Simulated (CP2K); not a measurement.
# Core excitations of allylamine, part 2 of 2

Wanted: line positions and strengths at the N K edge of allylamine.

CP2K 2026.2; core excitations of allylamine by linear-response TDDFT with core-valence separation.

So far. Step 4 (GW2X correction, N K edge): Against PBEh(45%) in aug-cc-pVDZ, the leading line moves by +5.55 eV, to 402.99 eV. Step 5 (Another functional, N K edge): Against PBEh(45%) in aug-cc-pVDZ, the leading line moves by -17.21 eV, to 380.23 eV; the strength of N4's goes from 0.0073 to 0.0023, so the two may not be the same state. The next line of N4 over the strength cut lies 1.26 eV higher, against 0.88.

**6. Another basis, N K edge**

Level of this step: core excitations by linear-response TDDFT with core-valence separation, all-electron GAPW, PBEh(45%) (CP2K).

Changed: basis from aug-cc-pVDZ to aug-pc-1.

run.inp reads:

```
&GLOBAL
  PROJECT mol
  RUN_TYPE ENERGY
  PRINT_LEVEL LOW
  PREFERRED_DIAG_LIBRARY SCALAPACK
&END GLOBAL
&FORCE_EVAL
  &DFT
    BASIS_SET_FILE_NAME EMSL_BASIS_SETS
    POTENTIAL_FILE_NAME POTENTIAL
    AUTO_BASIS RI_XAS MEDIUM
    CHARGE 0
    &MGRID
      CUTOFF 300
      REL_CUTOFF 50
      NGRIDS 5
    &END MGRID
    &QS
      METHOD GAPW
    &END QS
    &POISSON
      PERIODIC NONE
      PSOLVER WAVELET
    &END POISSON
    &SCF
      SCF_GUESS ATOMIC
      EPS_SCF 1.0E-07
      MAX_SCF 60
    &END SCF
    &XC
      &XC_FUNCTIONAL
        &HYB_GGA_XC_PBEH
          _BETA 0.45
        &END HYB_GGA_XC_PBEH
      &END XC_FUNCTIONAL
      &HF
        FRACTION 0.45
        &MEMORY
          MAX_MEMORY 3600
        &END MEMORY
      &END HF
    &END XC
    &XAS_TDP
      &DONOR_STATES
        DEFINE_EXCITED BY_INDEX
        ATOM_LIST 4
        STATE_TYPES 1s
        N_SEARCH 4
        LOCALIZE
      &END DONOR_STATES
      TAMM_DANCOFF T
      N_EXCITED 30
      GRID N 150 200
      &KERNEL
        RI_REGION 3
        &XC_FUNCTIONAL
          &HYB_GGA_XC_PBEH
            _BETA 0.45
          &END HYB_GGA_XC_PBEH
        &END XC_FUNCTIONAL
        &EXACT_EXCHANGE
          FRACTION 0.45
        &END EXACT_EXCHANGE
      &END KERNEL
    &END XAS_TDP
    &LOCALIZE
    &END LOCALIZE
  &END DFT
  &SUBSYS
    &CELL
      ABC 14 14 14
      PERIODIC NONE
    &END CELL
    &TOPOLOGY
      &CENTER_COORDINATES
      &END CENTER_COORDINATES
    &END TOPOLOGY
    &COORD
      C     1.823532   -0.021325    0.168867
      C     0.633843    0.576000    0.048100
      C    -0.593543   -0.075229   -0.520245
      N    -1.705245    0.012508    0.445089
      H     1.974989   -1.054181   -0.152647
      H     2.685424    0.499478    0.585961
      H     0.498900    1.605815    0.391275
      H    -0.907321    0.476811   -1.421843
      H    -0.345911   -1.104242   -0.844066
      H    -1.500274   -0.560081    1.266004
      H    -2.564394   -0.355552    0.033505
    &END COORD
    &KIND C
      BASIS_SET aug-pc-1
      POTENTIAL ALL
    &END KIND
    &KIND N
      BASIS_SET aug-pc-1
      POTENTIAL ALL
    &END KIND
    &KIND H
      BASIS_SET aug-pc-1
      POTENTIAL ALL
    &END KIND
  &END SUBSYS
&END FORCE_EVAL
```

On the command line:

```console
$ OMP_NUM_THREADS=2 cp2k.psmp -i run.inp -o run.out
```

Numbers of over 12 decimals in the logs are rounded to 6 here.

Log:

```text
 [... SCF ...]
 Total energy:                                              -173.035141
 [...]
  # Start of calculations for donor state of type 1s for atom   4 of kind N
    The following localized MO(s) have been associated with the donor state(s)
    based on the overlap with the components of a minimal STO basis:
                                             Spin   MO index     overlap(sum)
                                                1          1          0.99646
    The next best overlap for spin 1 is 0.00000 for MO with index    1
    Mulliken population analysis retricted to the associated MO(s) yields:
                                                  Spin  MO index     charge
                                                     1         1      0.997
    Calculations done:
    First singlet XAS excitation energy (eV):                397.026721
  !===========================================================================!
  !     End of TDDFPT driven X-rays absorption spectroscopy calculations      !
  !===========================================================================!
 ENERGY| Total FORCE_EVAL ( QS ) energy [hartree]           -173.035141
```

The job ended after 56 s (2 threads of Arm Neoverse V2, shared host; peak memory 1.8 GiB; 92 s of CPU time).

Against PBEh(45%) in aug-cc-pVDZ, the leading line moves by -0.41 eV, to 397.03 eV.

| atom | energy (eV) | states | strength, one atom |
| --- | --- | --- | --- |
| N4 (bonded to C and 2 H) | 397.03 | 1 | 0.0075 |
|  | 397.90 | 1 | 0.0177 |
|  | 398.16 | 1 | 0.0159 |
|  | 398.60 | 1 | 0.0040 |

**7. Full TDDFT, N K edge**

Changed: the Tamm–Dancoff approximation dropped. The orbitals of the earlier run with this functional and basis are copied in, so most of the SCF is skipped.

run.inp reads:

```
&GLOBAL
  PROJECT mol
  RUN_TYPE ENERGY
  PRINT_LEVEL LOW
  PREFERRED_DIAG_LIBRARY SCALAPACK
&END GLOBAL
&FORCE_EVAL
  &DFT
    BASIS_SET_FILE_NAME EMSL_BASIS_SETS
    POTENTIAL_FILE_NAME POTENTIAL
    AUTO_BASIS RI_XAS MEDIUM
    CHARGE 0
    &MGRID
      CUTOFF 300
      REL_CUTOFF 50
      NGRIDS 5
    &END MGRID
    &QS
      METHOD GAPW
    &END QS
    &POISSON
      PERIODIC NONE
      PSOLVER WAVELET
    &END POISSON
    &SCF
      SCF_GUESS RESTART
      EPS_SCF 1.0E-07
      MAX_SCF 60
    &END SCF
    &XC
      &XC_FUNCTIONAL
        &HYB_GGA_XC_PBEH
          _BETA 0.45
        &END HYB_GGA_XC_PBEH
      &END XC_FUNCTIONAL
      &HF
        FRACTION 0.45
        &MEMORY
          MAX_MEMORY 3600
        &END MEMORY
      &END HF
    &END XC
    &XAS_TDP
      &DONOR_STATES
        DEFINE_EXCITED BY_INDEX
        ATOM_LIST 4
        STATE_TYPES 1s
        N_SEARCH 4
        LOCALIZE
      &END DONOR_STATES
      TAMM_DANCOFF F
      N_EXCITED 30
      GRID N 150 200
      &KERNEL
        RI_REGION 3
        &XC_FUNCTIONAL
          &HYB_GGA_XC_PBEH
            _BETA 0.45
          &END HYB_GGA_XC_PBEH
        &END XC_FUNCTIONAL
        &EXACT_EXCHANGE
          FRACTION 0.45
        &END EXACT_EXCHANGE
      &END KERNEL
    &END XAS_TDP
    &LOCALIZE
    &END LOCALIZE
  &END DFT
  &SUBSYS
    &CELL
      ABC 14 14 14
      PERIODIC NONE
    &END CELL
    &TOPOLOGY
      &CENTER_COORDINATES
      &END CENTER_COORDINATES
    &END TOPOLOGY
    &COORD
      C     1.823532   -0.021325    0.168867
      C     0.633843    0.576000    0.048100
      C    -0.593543   -0.075229   -0.520245
      N    -1.705245    0.012508    0.445089
      H     1.974989   -1.054181   -0.152647
      H     2.685424    0.499478    0.585961
      H     0.498900    1.605815    0.391275
      H    -0.907321    0.476811   -1.421843
      H    -0.345911   -1.104242   -0.844066
      H    -1.500274   -0.560081    1.266004
      H    -2.564394   -0.355552    0.033505
    &END COORD
    &KIND C
      BASIS_SET aug-cc-pVDZ
      POTENTIAL ALL
    &END KIND
    &KIND N
      BASIS_SET aug-cc-pVDZ
      POTENTIAL ALL
    &END KIND
    &KIND H
      BASIS_SET aug-cc-pVDZ
      POTENTIAL ALL
    &END KIND
  &END SUBSYS
&END FORCE_EVAL
```

Log:

```text
 [... SCF ...]
 Total energy:                                              -173.084014
 [...]
  # Start of calculations for donor state of type 1s for atom   4 of kind N
    The following localized MO(s) have been associated with the donor state(s)
    based on the overlap with the components of a minimal STO basis:
                                             Spin   MO index     overlap(sum)
                                                1          1          0.99567
    The next best overlap for spin 1 is 0.00000 for MO with index    1
    Mulliken population analysis retricted to the associated MO(s) yields:
                                                  Spin  MO index     charge
                                                     1         1      0.996
    Calculations done:
    First singlet XAS excitation energy (eV):                397.436180
  !===========================================================================!
  !     End of TDDFPT driven X-rays absorption spectroscopy calculations      !
  !===========================================================================!
 ENERGY| Total FORCE_EVAL ( QS ) energy [hartree]           -173.084014
```

Run time: 14 s. Hardware: 2 threads; peak memory 1.8 GiB; 23 s of CPU time.

Against PBEh(45%) in aug-cc-pVDZ, the leading lines stay where they were.

**8. A changed run, N K edge**

In this try the input is made faulty on purpose, to show what that does.

run.inp reads:

```
&GLOBAL
  PROJECT mol
  RUN_TYPE ENERGY
  PRINT_LEVEL LOW
  PREFERRED_DIAG_LIBRARY SCALAPACK
&END GLOBAL
&FORCE_EVAL
  &DFT
    BASIS_SET_FILE_NAME EMSL_BASIS_SETS
    POTENTIAL_FILE_NAME POTENTIAL
    AUTO_BASIS RI_XAS MEDIUM
    CHARGE 0
    &MGRID
      CUTOFF 300
      REL_CUTOFF 50
      NGRIDS 5
    &END MGRID
    &QS
      METHOD GAPW
    &END QS
    &POISSON
      PERIODIC NONE
      PSOLVER WAVELET
    &END POISSON
    &SCF
      SCF_GUESS ATOMIC
      EPS_SCF 1.0E-07
      MAX_SCF 3
    &END SCF
    &XC
      &XC_FUNCTIONAL
        &HYB_GGA_XC_PBEH
          _BETA 0.45
        &END HYB_GGA_XC_PBEH
      &END XC_FUNCTIONAL
      &HF
        FRACTION 0.45
        &MEMORY
          MAX_MEMORY 3600
        &END MEMORY
      &END HF
    &END XC
    &XAS_TDP
      &DONOR_STATES
        DEFINE_EXCITED BY_INDEX
        ATOM_LIST 4
        STATE_TYPES 1s
        N_SEARCH 4
        LOCALIZE
      &END DONOR_STATES
      TAMM_DANCOFF T
      N_EXCITED 30
      GRID N 150 200
      &KERNEL
        RI_REGION 3
        &XC_FUNCTIONAL
          &HYB_GGA_XC_PBEH
            _BETA 0.45
          &END HYB_GGA_XC_PBEH
        &END XC_FUNCTIONAL
        &EXACT_EXCHANGE
          FRACTION 0.45
        &END EXACT_EXCHANGE
      &END KERNEL
    &END XAS_TDP
    &LOCALIZE
    &END LOCALIZE
  &END DFT
  &SUBSYS
    &CELL
      ABC 14 14 14
      PERIODIC NONE
    &END CELL
    &TOPOLOGY
      &CENTER_COORDINATES
      &END CENTER_COORDINATES
    &END TOPOLOGY
    &COORD
      C     1.823532   -0.021325    0.168867
      C     0.633843    0.576000    0.048100
      C    -0.593543   -0.075229   -0.520245
      N    -1.705245    0.012508    0.445089
      H     1.974989   -1.054181   -0.152647
      H     2.685424    0.499478    0.585961
      H     0.498900    1.605815    0.391275
      H    -0.907321    0.476811   -1.421843
      H    -0.345911   -1.104242   -0.844066
      H    -1.500274   -0.560081    1.266004
      H    -2.564394   -0.355552    0.033505
    &END COORD
    &KIND C
      BASIS_SET aug-cc-pVDZ
      POTENTIAL ALL
    &END KIND
    &KIND N
      BASIS_SET aug-cc-pVDZ
      POTENTIAL ALL
    &END KIND
    &KIND H
      BASIS_SET aug-cc-pVDZ
      POTENTIAL ALL
    &END KIND
  &END SUBSYS
&END FORCE_EVAL
```

Log:

```text
[banner, memory and clock lines left out]
 [... set-up lines ...]
 [... banner ...]
 TOTAL NUMBERS AND MAXIMUM NUMBERS
  Total number of            - Atomic kinds:                                   3
                             - Atoms:                                         11
                             - Shell sets:                                    67
                             - Shells:                                        71
                             - Primitive Cartesian functions:                117
                             - Cartesian basis functions:                    163
                             - Spherical basis functions:                    155
  Maximum angular momentum of the orbital basis functions:                     2
 SCF PARAMETERS         Density guess:                                    ATOMIC
                        max_scf:                                               3
                        max_scf_history:                                       0
                        max_diis:                                              4
                        eps_scf:                                        1.00E-07
                        eps_scf_history:                                0.00E+00
                        eps_diis:                                       1.00E-01
                        eps_eigval:                                     1.00E-05
                        level_shift [a.u.]:                             0.000000
                        Mixing method:                           DIRECT_P_MIXING
                        No outer SCF
 Extrapolation method: initial_guess
 Number of electrons:                                                         32
 Number of occupied orbitals:                                                 16
 Number of molecular orbitals:                                                16
 Number of orbital functions:                                                155
 Number of independent orbital functions:                                    155
 SCF WAVEFUNCTION OPTIMIZATION
  Step     Update method      Time    Convergence         Total energy    Change
     1 P_Mix/Diag. 0.40E+00    8.4     0.71961420      -173.9930556067 -1.74E+02
     2 P_Mix/Diag. 0.40E+00    2.9     0.27246290      -173.4704486650  5.23E-01
     3 P_Mix/Diag. 0.40E+00    2.8     0.14765576      -173.2547176129  2.16E-01
  Leaving inner SCF loop after reaching     3 steps.
  Electronic density on regular grids:        -24.5296670888        7.4703329112
  Core density on regular grids:               32.0000000000       -0.0000000000
  Hard and soft densities (Lebedev):         -179.6609233418     -172.1905902841
  Total Rho_soft + Rho1_hard - Rho1_soft      -32.0000001465
  Total charge density (r-space):              -0.0000001465
  Total Rho_soft + Rho0_soft (g-space):        -0.0000001995
  Overlap energy of the core charge distribution:               8.45834e-06
  Self energy of the core charge distribution:               -145.011134
  Core Hamiltonian energy:                                    -26.745758
  Hartree energy:                                              56.417396
  Exchange-correlation energy:                                 -6.120865
  Hartree-Fock Exchange energy:                               -10.941923
  GAPW| Exc from hard and soft atomic rho1:                    -8.272586
  GAPW| local Eh = 1 center integrals:                        -32.579856
  Total energy:                                              -173.254718
 *******************************************************************************
 *   ___                                                                       *
 *  /   \                                                                      *
 * [ABORT]                                                                     *
 *  \___/     SCF run NOT converged. To continue the calculation regardless,   *
 *    |             please set the keyword IGNORE_CONVERGENCE_FAILURE.         *
 *  O/|                                                                        *
 * /| |                                                                        *
 * / \                                                            qs_scf.F:702 *
 *******************************************************************************
```

Run time: 16 s. Hardware: 2 threads; peak memory 1.7 GiB.

The run stopped without converging, so none of its numbers is a property of the system.

The fault put into the input: the SCF is cut at three steps.

**9. The N K edge level by level**

| level | exact exchange (%) | N4 (eV) |
| --- | --- | --- |
| PBE | 0 | 380.23 |
| PBEh(45%) | 45 | 397.44 |
| PBEh(45%) + GW2X | 45 | 402.99 |

Leading lines.

**10. Results**

```json
{
  "N 1s ionisation energy, PBEh(45%) + GW2X": "N4 405.56 eV",
  "N K edge, leading lines, PBEh(45%) + GW2X": "N4 402.99 eV"
}
```

What this shows: At the N K edge the leading line of N4 moves from 380.2 eV (PBE) to 397.4 eV (PBEh(45%)); with GW2X it lies at 403.0 eV (PBEh(45%)). Lines are vertical, at one geometry, with no vibrational structure. GW2X ionisation energies and lines can be off by 1 to 2 eV either way, and a good line position may hide errors that cancel. These values hold no scalar relativity, about 0.2 eV for N 1s. Rydberg lines, and the discretised continuum above threshold, depend on the basis and the box.

[Banner, clock and machine lines of the logs are left out without a mark of their own.]

[Logs are printed without paths, hosts, clocks, repeated set-up lines and the standing remarks that a program may print on its own settings, such as how far it seeks lower states.]

[Hosts, paths, dates, database ids (printed as entryN), source tags and the programs' standing remarks are cut or masked in the printed files.]
